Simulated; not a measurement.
**Electron–phonon scattering in Ag-Au-Ag stack of (111) layers**

The plan: relax Ag-Au-Ag stack of (111) layers, check its phonons, and, if the lattice is stable, compute its Eliashberg function and ρ(T).

Program: an electronic-structure code. Level of theory: DFT PBE, scalar-relativistic, plane waves, PAW. Results are calculated unless marked as measured.

## Step 1: Set-up

The cell holds 3 atoms: 2 Ag and 1 Au. Cell: a = 2.885 Å, b = 2.885 Å, c = 15.711 Å, α = 90.0°, β = 90.0°, γ = 120.0°. Vacuum lies along c.

## Step 2: Relaxing cell and atoms

The structure is brought to rest under this functional.

Input file input.yaml:

```yaml
crystal:
  lattice:
    - [2.885, 0.0, 0.0]
    - [-1.4425, 2.49848, 0.0]
    - [0.0, 0.0, 15.71118]
  atoms:
    - { symbol: Ag, position: [0.0, 0.0, 0.35006923] }
    - { symbol: Au, position: [0.33333333, 0.66666667, 0.5] }
    - { symbol: Ag, position: [0.66666667, 0.33333333, 0.64993077] }
  periodic: [true, true, false]
kpoints:
  mp_grid: { grid: [12, 12, 1] }
hamiltonian:
  xc: pbe
scf:
  occupations: { method: gaussian, width: 0.1 }
output:
  forces: true
  stress: true
  eigenvalues: true
  write_density: true
  write_potential: true
  elf: true
  volumetric_format: npy
relax:
  adjacent_minimum: "off"
  f_tol: 0.005
  max_steps: 80
  cell: { stress_2d_tol: 0.02 }
```

On the command line:

```
$ dft run input.yaml --threads 8 --pin off --max-ram 16384MiB --backend cpu --events-out ev --progress --plain --runs-dir out
```

Numbers of over 12 decimals in the logs are rounded to 6 here.

Log:

```text
Warning: crystal.periodic: the lattice vector that does not repeat stood 0.000° off the slab's normal, 15.711 Å along it as the deck builds it. The run solves the slab on a vector along the normal, 33.222 Å long, with every atom where it was (on the deck's vector they left 11.00 Å outside them, and the widest stretch free of ions among them is 2.36 Å). A fractional position that the run reports is one of the run's ce [...]
crystal.periodic: the lattice vector that does not repeat stood 0.000° off the slab's normal, 15.711 Å along it as the deck builds it. The run solves the slab on a vector along the normal, 33.222 Å long, with every atom where it was (on the deck's vector they left 11.00 Å outside them, and the widest stretch free of ions among them is 2.36 Å). A fractional position that the run reports is one of the run's cell, which [...]
Engine: dft, aarch64-unknown-linux-gnu
Pseudopotentials: kind: paw
Pseudopotential: Ag, paw, valence charge 19, recommended cutoff 420 eV (normal), Ag.paw
Pseudopotential: Au, paw, valence charge 19, recommended cutoff 420 eV (normal), Au.paw
Functional definition: PBE
  parameter kappa = 0.804
  parameter beta = 0.066725
  exchange = pbe_x(kappa = kappa, mu = beta*pi^2/3)
  correlation = pbe_c(beta = beta)
Crystal: 3 atoms, lattice volume = 239.471 Å³
Basis set: ecut = 420 eV, 4635 PW (Γ), exchange–correlation on 40×40×450 points (8 copies of the dense FFT grid, shifted against one another)
Bands: 35, of which v1, the nominal top of the filled ones, is band 29 counted from 1 (28 counted from 0)
Symmetry: 12 space group operations
Space group: P-3m1 (ITA 164), of the structure as read, at distance tolerance 6.2e-5 Å
k-points: 19 of 144
Non-local potential: Ag, projectors of the file, l = 0: 3, l = 1: 2, l = 2: 2, l = 3: 1
Non-local potential: Au, projectors of the file, l = 0: 3, l = 1: 2, l = 2: 2, l = 3: 1
PAW form: soft (Blöchl's): semilocal exchange-correlation on the pseudo side does not see the compensation charge
PAW one-centre angular grid: Ag, 590 points (default); XC on 64 Gauss nodes
PAW one-centre angular grid: Au, 590 points (default); XC on 64 Gauss nodes
Initial density: superposition of atomic densities (neutral atoms: chi_scale 0, normalization atom), corrected by the library's trained network
Initial wavefunctions: pseudopotential atomic-orbital guess
Functional: x = pbe(κ = 0.804, μ = 0.219515), c = pbe(β = 0.066725)
SCF iter   1: F=—  HF=-28329.699887 eV  |F-HF|=—  |Δ(HF+E_count)|=         —  Δρ=1.01e-3  dr2=6.38e-3  ethr=1.77e-3  ⟨swp⟩=15.1  Hψ=5036  notcnv=0  defer=3
preconditioner: auto → LDOS  [metal: Δε(μ)=0.069 eV  Ē_g=9.246 eV  σ=0.100 eV  W_gap=0.34  n_scr=22 (ndim 8)  ℏωp=13.8 eV  f_vac=0.743  D(μ)=2.72/eV (n_scr^D=14)  β→1.0]
SCF iter   2: F=—  HF=-28329.705000 eV  |F-HF|=—  |Δ(HF+E_count)|=   5.11e-3  Δρ=7.81e-4  dr2=1.76e-3  ethr=1.12e-5  ⟨swp⟩=3.9  Hψ=2010  notcnv=0  defer=25
SCF iter   3: F=—  HF=-28329.704757 eV  |F-HF|=—  |Δ(HF+E_count)|=   2.43e-4  Δρ=2.53e-4  dr2=9.05e-4  ethr=3.08e-6  ⟨swp⟩=2.9  Hψ=1435  notcnv=0  defer=25
SCF iter   4: F=—  HF=-28329.704679 eV  |F-HF|=—  |Δ(HF+E_count)|=   7.72e-5  Δρ=1.47e-4  dr2=2.19e-4  ethr=1.59e-6  ⟨swp⟩=1.5  Hψ=769  notcnv=0  defer=25
SCF iter   5: F=—  HF=-28329.704689 eV  |F-HF|=—  |Δ(HF+E_count)|=   1.01e-5  Δρ=5.59e-5  dr2=1.89e-5  ethr=3.85e-7  ⟨swp⟩=2.9  Hψ=1194  notcnv=0  defer=25
SCF iter   6: F=—  HF=-28329.704642 eV  |F-HF|=—  |Δ(HF+E_count)|=   4.77e-5  Δρ=3.32e-5  dr2=3.19e-6  ethr=3.32e-8  ⟨swp⟩=3.7  Hψ=1476  notcnv=0  defer=25
SCF iter   7: F=—  HF=-28329.704641 eV  |F-HF|=—  |Δ(HF+E_count)|=   3.37e-7  Δρ=1.16e-5  dr2=4.18e-7  ethr=5.60e-9  ⟨swp⟩=3.0  Hψ=1294  notcnv=0  defer=25
SCF iter   8: F=—  HF=-28329.704641 eV  |F-HF|=—  |Δ(HF+E_count)|=   7.04e-8  Δρ=4.93e-6  dr2=1.24e-7  ethr=1.75e-10  ⟨swp⟩=27.6  Hψ=7888  notcnv=0
SCF iter   9: F=-28329.704642 eV  HF=-28329.704641 eV  |F-HF|=8.05e-9  |Δ(HF+E_count)|=   1.41e-8  Δρ=7.99e-7  dr2=2.91e-9  ethr=1.75e-10  ⟨swp⟩=15.5  Hψ=5781  notcnv=0
SCF 1 converged in 9 iterations: F = -28329.704642 eV  dr2 = 2.91e-9
  greatest PAW one-centre occupation: 1.000 electrons in one spin orbital (limit 2), on the Ag atom at site 2 (counted from 0), in its partial waves of l = 0
relax step   1: F+E_penalty+E_count = -28329.70464151 eV  Δ(F+E_penalty+E_count) = +0.000e0 eV  max|allowed force component| = 3.393e-1 eV/Å  Δτ_max = 0.0000 Å  P = +1.348 N/m  Ω = 239.471 Å³  fix = [c, alpha, beta]  reactions: c +0.000 N/m  (9 SCF iters, dr2 threshold 1.00e-7 eV, accepted)
Crystal: 3 atoms, lattice volume = 241.409 Å³
Basis set: ecut = 420 eV, 4707 PW (Γ), exchange–correlation on 40×40×450 points (8 copies of the dense FFT grid, shifted against one another)
Initial density: handed on by an earlier stage of this run
Initial wavefunctions: those handed on with the density
iter 1 solved again at ethr=6.50e-5 eV; its pass at ethr=3.10e-3 eV (dr2=3.70e-2 eV) is discarded
SCF iter   1: F=—  HF=-28329.740167 eV  |F-HF|=—  |Δ(HF+E_count)|=         —  Δρ=4.05e-3  dr2=3.71e-2  ethr=6.50e-5  ⟨swp⟩=2.7  Hψ=5019  notcnv=0
preconditioner: auto → LDOS  [insulator: Δε(μ)=0.187 eV  Ē_g=8.961 eV  σ=0.100 eV  W_gap=0.76  n_scr=22 (ndim 8)  ℏωp=13.7 eV  f_vac=0.733  D(μ)=1.11/eV (n_scr^D=8)  ε∞_Penn≈3.3  β→1.0]
SCF iter   2: F=—  HF=-28329.742090 eV  |F-HF|=—  |Δ(HF+E_count)|=   1.92e-3  Δρ=3.16e-3  dr2=5.60e-2  ethr=6.50e-5  ⟨swp⟩=2.6  Hψ=1341  notcnv=0
SCF iter   3: F=—  HF=-28329.731936 eV  |F-HF|=—  |Δ(HF+E_count)|=   1.02e-2  Δρ=9.22e-4  dr2=3.95e-3  ethr=6.50e-5  ⟨swp⟩=2.9  Hψ=1458  notcnv=0
SCF iter   4: F=—  HF=-28329.731348 eV  |F-HF|=—  |Δ(HF+E_count)|=   5.87e-4  Δρ=2.26e-4  dr2=2.06e-4  ethr=6.93e-6  ⟨swp⟩=3.2  Hψ=1373  notcnv=0
SCF iter   5: F=—  HF=-28329.731292 eV  |F-HF|=—  |Δ(HF+E_count)|=   5.60e-5  Δρ=9.38e-5  dr2=3.28e-5  ethr=3.61e-7  ⟨swp⟩=3.2  Hψ=1388  notcnv=0
SCF iter   6: F=—  HF=-28329.731291 eV  |F-HF|=—  |Δ(HF+E_count)|=   1.55e-6  Δρ=3.82e-5  dr2=3.48e-6  ethr=5.75e-8  ⟨swp⟩=3.5  Hψ=1465  notcnv=0
iter 7 did not close the SCF: its close was put off until two iterations running show no level that it waits for move by more than its bar (scf_convergence_deferred on its scf_iter line)
SCF iter   7: F=-28329.731291 eV  HF=-28329.731291 eV  |F-HF|=1.82e-7  |Δ(HF+E_count)|=   3.88e-7  Δρ=6.61e-6  dr2=1.42e-7  ethr=5.26e-10  ⟨swp⟩=20.7  Hψ=8432  notcnv=0
iter 8 did not close the SCF: its close was put off until two iterations running show no level that it waits for move by more than its bar (scf_convergence_deferred on its scf_iter line)
[...]
SCF iter   5: F=—  HF=-28329.750542 eV  |F-HF|=—  |Δ(HF+E_count)|=   6.04e-5  Δρ=5.72e-5  dr2=7.43e-6  ethr=1.11e-7  ⟨swp⟩=3.6  Hψ=1452  notcnv=0
SCF iter   6: F=—  HF=-28329.750543 eV  |F-HF|=—  |Δ(HF+E_count)|=   8.38e-7  Δρ=2.75e-5  dr2=1.87e-6  ethr=1.30e-8  ⟨swp⟩=3.2  Hψ=1437  notcnv=0
iter 7 did not close the SCF: its close was put off until two iterations running show no level that it waits for move by more than its bar (scf_convergence_deferred on its scf_iter line)
SCF iter   7: F=-28329.750542 eV  HF=-28329.750542 eV  |F-HF|=2.11e-7  |Δ(HF+E_count)|=   1.83e-7  Δρ=1.56e-5  dr2=2.61e-7  ethr=5.26e-10  ⟨swp⟩=19.1  Hψ=8379  notcnv=0
iter 8 did not close the SCF: its close was put off until two iterations running show no level that it waits for move by more than its bar (scf_convergence_deferred on its scf_iter line)
SCF iter   8: F=-28329.750542 eV  HF=-28329.750542 eV  |F-HF|=3.81e-9  |Δ(HF+E_count)|=   9.17e-8  Δρ=4.58e-6  dr2=1.93e-8  ethr=4.58e-10  ⟨swp⟩=12.4  Hψ=6600  notcnv=0
SCF iter   9: F=-28329.750542 eV  HF=-28329.750542 eV  |F-HF|=3.06e-10  |Δ(HF+E_count)|=   1.22e-8  Δρ=5.31e-7  dr2=3.91e-10  ethr=3.39e-11  ⟨swp⟩=11.9  Hψ=5756  notcnv=0
SCF 3 converged in 9 iterations: F = -28329.750542 eV  dr2 = 3.91e-10
relax step   3: F+E_penalty+E_count = -28329.75054241 eV  Δ(F+E_penalty+E_count) = -1.925e-2 eV  max|allowed force component| = 1.393e-2 eV/Å  Δτ_max = 0.0184 Å  P = -1.441 N/m  Ω = 237.545 Å³  energy of the carried Pulay correction = +1.753e-4 eV  fix = [c, alpha, beta]  reactions: c -0.000 N/m  (9 SCF iters, dr2 threshold 3.00e-7 eV, accepted)
[...]
relax step   4: F+E_penalty+E_count = -28329.75609834 eV  Δ(F+E_penalty+E_count) = -5.556e-3 eV  max|allowed force component| = 6.854e-3 eV/Å  Δτ_max = 0.0155 Å  P = +0.205 N/m  Ω = 233.296 Å³  energy of the carried Pulay correction = +5.674e-4 eV  fix = [c, alpha, beta]  reactions: c +0.000 N/m  (9 SCF iters, dr2 threshold 3.00e-7 eV, accepted)
[...]
relax step   5: F+E_penalty+E_count = -28329.75614107 eV  Δ(F+E_penalty+E_count) = -4.273e-5 eV  max|allowed force component| = 6.519e-4 eV/Å  Δτ_max = 0.0003 Å  P = -0.011 N/m  Ω = 233.747 Å³  energy of the carried Pulay correction = +5.255e-4 eV  fix = [c, alpha, beta]  reactions: c -0.000 N/m  (5 SCF iters, dr2 threshold 4.86e-8 eV, accepted)
Initial wavefunctions: pseudopotential atomic-orbital guess (no wavefunctions were taken with the density)
iter 1 solved again at ethr=1.08e-6 eV; its pass at ethr=3.10e-3 eV (dr2=6.15e-4 eV) is discarded
SCF iter   1: F=—  HF=-28329.755616 eV  |F-HF|=—  |Δ(HF+E_count)|=         —  Δρ=3.56e-5  dr2=5.41e-7  ethr=1.08e-6  ⟨swp⟩=5.4  Hψ=7534  notcnv=0
eigensolver tolerance schedule: the retry pair's looser diagonalisation over-reported the residual by 1136.19 of it (diagonalisation noise at 0.65 of the residual, at the tolerance the schedule requests for it); recorded, not acted on — ethr = c·dr2/N_el stays at c = 1.0e-1
preconditioner: auto → LDOS  [insulator: Δε(μ)=0.281 eV  Ē_g=9.185 eV  σ=0.100 eV  W_gap=0.86  n_scr=22 (ndim 8)  ℏωp=14.0 eV  f_vac=0.733  D(μ)=1.04/eV (n_scr^D=8)  ε∞_Penn≈3.3  β→1.0]
SCF iter   2: F=—  HF=-28329.755581 eV  |F-HF|=—  |Δ(HF+E_count)|=   3.47e-5  Δρ=1.78e-5  dr2=5.61e-7  ethr=9.48e-10  ⟨swp⟩=4.6  Hψ=2109  notcnv=0
SCF iter   3: F=—  HF=-28329.755581 eV  |F-HF|=—  |Δ(HF+E_count)|=   1.44e-7  Δρ=7.67e-6  dr2=1.46e-7  ethr=9.48e-10  ⟨swp⟩=3.0  Hψ=1430  notcnv=0
SCF iter   4: F=—  HF=-28329.755581 eV  |F-HF|=—  |Δ(HF+E_count)|=   2.55e-8  Δρ=2.33e-6  dr2=1.04e-8  ethr=2.57e-10  ⟨swp⟩=2.8  Hψ=1182  notcnv=0
SCF iter   5: F=—  HF=-28329.755581 eV  |F-HF|=—  |Δ(HF+E_count)|=  7.02e-10  Δρ=4.82e-7  dr2=1.02e-9  ethr=1.83e-11  ⟨swp⟩=3.2  Hψ=1508  notcnv=0
SCF iter   6: F=—  HF=-28329.755581 eV  |F-HF|=—  |Δ(HF+E_count)|=   1.00e-9  Δρ=1.95e-7  dr2=9.97e-11  ethr=1.79e-12  ⟨swp⟩=3.3  Hψ=1320  notcnv=0
SCF iter   7: F=—  HF=-28329.755581 eV  |F-HF|=—  |Δ(HF+E_count)|=   1.25e-9  Δρ=7.74e-8  dr2=1.45e-11  ethr=1.00e-12  ⟨swp⟩=1.8  Hψ=828  notcnv=0
SCF iter   8: F=—  HF=-28329.755581 eV  |F-HF|=—  |Δ(HF+E_count)|=  7.28e-11  Δρ=6.47e-8  dr2=7.35e-12  ethr=1.00e-12  ⟨swp⟩=13.8  Hψ=5384  notcnv=0
SCF iter   9: F=-28329.755581 eV  HF=-28329.755581 eV  |F-HF|=1.86e-10  |Δ(HF+E_count)|=  1.35e-10  Δρ=1.95e-8  dr2=5.84e-13  ethr=1.00e-12  ⟨swp⟩=6.7  Hψ=3504  notcnv=0
SCF 6 converged in 9 iterations: F = -28329.755581 eV  dr2 = 5.84e-13
relax step   6: F+E_penalty+E_count = -28329.75558103 eV  Δ(F+E_penalty+E_count) = +5.600e-4 eV  max|allowed force component| = 6.512e-4 eV/Å  Δτ_max = 0.0000 Å  P = -0.006 N/m  Ω = 233.747 Å³  fix = [c, alpha, beta]  reactions: c -0.000 N/m  stress off target by 5.81e-3 N/m on what of the cell is left free  SCF on the basis re-selected at this cell (its energy is not comparable with the rows above)  (9 SCF iters)
basis re-selected at this cell: Δ(F+E_penalty+E_count) = +5.600e-4 eV, ΔP = +0.005 N/m vs the last step (what re-selecting the basis moved, of the pressure what is left beyond the Pulay correction that the steps carried, after the strain that the cell walked since its last selection, with what the two solves' SCF thresholds leave and, on support functions, any second-order correction that the steps lacked; it is no m [...]
SCF converged after 9 iterations
Free energy (F): -28329.755581 eV
Harris-Foulkes:  -28329.755581 eV  (|F-HF|=1.86e-10)
Internal energy: -28329.750386 eV  (E = F + TS)
E sigma→0 (E₀):  -28329.752984 eV
Entropy (-TS):   -0.005195 eV (-1.732 meV/atom)
Fermi energy:    -4.745530 eV
--- Per-component energies (eV) ---
  E_band       = -1984.491001
  E_kinetic    = 1658.755501
  E_local      = -252076.884899  (includes V_loc(G=0)·N_el)
  E_nonlocal   = 234.939263
  E_hartree    = 125064.063793
  E_xc         = -596.220479
  E_vxc        = -742.820888  (∫ρ·V_xc dr)
  E_paw        = -17511.792147  (= ΣΔE_a)
  E_vpaw       = -1186.609658  (= ΣTr[D̂ρ^β])
  E_aug_tail   = 0.002076  (compensation charges beyond the density's cutoff)
  E_ewald      = 114897.386505
  E_smearing   = -0.005195  (= −TS)
  E_closure    = -0.000000  (closes the sum)
  Σ components = -28329.755581   (vs F -28329.755581, Δ=0.00e0)
--- Forces (eV/Å), atoms counted from 1 ---
  atom   1  Ag    -0.00000000     0.00000000    -0.00065123
  atom   2  Au     0.00000000     0.00000000     0.00000000
  atom   3  Ag    -0.00000000    -0.00000000     0.00065123
  max |Σ_I F_I| component: 1.16e-17 eV/Å
--- 2D stress c σ (N/m, compression-positive) ---
       -0.005812       0.000000      -0.000000
        0.000000      -0.005812       0.000000
       -0.000000       0.000000      -0.000000
  P = ½ c Tr σ = -0.0058 N/m
--- Band table (eV; the first three rows and the last of 19) ---
  k-point 0: bands = [... 25 lower, -7.9110, -7.9110, -7.4050, -7.4050, -6.3768, -4.6356, -0.6890 (-0.6913°), -0.1593 (-0.1913°), ... 2 higher]
  k-point 1: bands = [... 25 lower, -8.0492, -7.9176, -7.4407, -7.4080, -6.1572, -4.2060, -0.5494 (-0.5515°), 0.0170 (-0.0156°), ... 2 higher]
  k-point 2: bands = [... 25 lower, -8.1855, -7.9448, -7.4213, -7.3115, -5.6487, -3.1901, -0.1258 (-0.1272°), 0.5451 (0.5104°), ... 2 higher]
  k-point 18: bands = [... 25 lower, -7.7823, -7.4258, -1.9004, -0.4527, -0.4527, 0.1545, 1.2025, 1.2025, ... 2 higher]
  ° read free of the cell's end (the report's vacuum.weakly_bound_levels)
--- Relaxed structure (5 steps of the walk, 5 accepted, 1 SCFs on fresh bases) ---
  F+E_penalty+E_count = -28329.75558103 eV   max|allowed force component| = 6.512e-4 eV/Å   (the final SCF, on the basis selected at the relaxed cell)
  cell:  # Å, volume = 233.7466 Å³
    - [2.850310, 0.0, 0]
    - [-1.425155, 2.468441, 0]
    - [0, 0, 33.222357]
  atoms:
    - { symbol: Ag, position: [-7.948720670834453e-18, 0, 0.160167] }
    - { symbol: Au, position: [0.333333, 0.666667, 0.236455] }
    - { symbol: Ag, position: [0.666667, 0.333333, 0.312743] }
```

It took 15 s on 8 threads of Arm Neoverse V1, shared host; peak memory 0.81 GiB; 1.8 min of CPU time.

Relaxation path:

```
step  energy less that of the first step (eV)  largest force component (eV/Å)  volume (Å³)
   1                                   0.0000                          0.3393       239.47
   2                                  -0.0266                          0.1031       241.41
   3                                  -0.0459                          0.0139       237.55
   4                                  -0.0515                          0.0069       233.30
   5                                  -0.0515                          0.0007       233.75
  6*                                  -0.0509                          0.0007       233.75
```

Relaxation steps marked * repeat the geometry before them on a plane-wave basis chosen anew for their cell, so energy and pressure can jump there.

Forces are held to the 12 operations that the run works with; a distortion that breaks them can't arise in this run.

```
cell as run  before  after  change
      a (Å)   2.885  2.850  -1.2 %
      b (Å)   2.885  2.850  -1.2 %
```

The atoms that moved most (Å, along periodic axes as changes of fractional coordinates times the final cell, across vacuum about the mean position):

```
atom     dx     dy      dz  length
 Ag3  0.000  0.000   0.179   0.179
 Ag1  0.000  0.000  -0.179   0.179
```

Final coordinates:

```xyz
3
Lattice="2.8503 0.0000 0.0000 -1.4252 2.4684 0.0000 0.0000 0.0000 33.2224" Properties=species:S:1:pos:R:3
Ag    0.0000    0.0000    5.3211
Au    0.0000    1.6456    7.8556
Ag    1.4252    0.8228   10.3901
```

Numbers from this step:

```
metallic on mesh  : yes
gap on the k-mesh : 0 eV
```

Electrostatic potential energy in the ca plane at fractional y = 0.333, with atoms of Ag within 0.2 Å of it. With pseudopotentials it is smooth inside the atoms' cores, unlike the true potential.

Ten even steps from '0' (-33 eV) to '9' (0 eV), each cell a mean:
```
99999999999998778998877888730137999999999999
99999999999999889999888898500005899999999999
99999999999999999999988998400004899999999999
99999999999998888999888898500005899999999999
99999999999998768898766788742247999999999999
99999999999986446888522589887789999999999999
99999999999985335887400479988889999999999999
99999999999986446888633689876678999999999999
```
Columns run along c (16.0 Å, from fractional 0.00 to 0.48 of the cell; values clipped at the 3rd and 97th percentile), rows up along a (2.9 Å). Atoms in or near the plane, at fractional coordinates: Ag at (0.31, 0.67).

Valence density in the ca plane at fractional y = 0.333, with atoms of Ag within 0.2 Å of it. It is the smooth field of the valence electrons, not physical close to the nuclei.

Values in e/Å³, 5 rows by 16 columns, each cell a mean:
```
 0  0  0  0  0  0  0  0  0  1  6  1  0  0  0  0
 0  0  0  0  0  0  0  0  0  1 15  2  0  0  0  0
 0  0  0  0  0  0  0  0  0  1  6  1  0  0  0  0
 0  0  0  0  0  1  0  1  1  0  0  0  0  0  0  0
 0  0  0  0  0  1  0  1  1  0  0  0  0  0  0  0
```
Columns run along c (16.0 Å, from fractional 0.00 to 0.48 of the cell), rows up along a (2.9 Å). Atoms in or near the plane, at fractional coordinates: Ag at (0.31, 0.67).

ELF in the ca plane at fractional y = 0.333, with atoms of Ag within 0.2 Å of it. It is the smooth field of the valence electrons, not physical close to the nuclei.

Ten even steps from '0' (0.00) to '9' (0.79), each cell a mean:
```
00000000001122222112233221246643211000000000
00000000001122222111222221368864211000000000
00000000001222222111222212479974211000000000
00000000001122222111222221368863211000000000
00000000001122222112333321245542211000000000
00000000011223442222444432122222110000000000
00000000011223443223455432122222110000000000
00000000011223332122344322122222110000000000
```
Columns run along c (16.0 Å, from fractional 0.00 to 0.48 of the cell), rows up along a (2.9 Å). Atoms in or near the plane, at fractional coordinates: Ag at (0.31, 0.67).

The relaxation ends with a largest force component of 6.5e-4 eV/Å.

[end of part 1 of 4]

[Logs are printed without paths, hosts, clocks, repeated set-up lines and the standing remarks that a program may print on its own settings, such as how far it seeks lower states.]

[Hosts, paths, dates, database ids (printed as entryN), source tags and the programs' standing remarks are cut or masked in the printed files.]
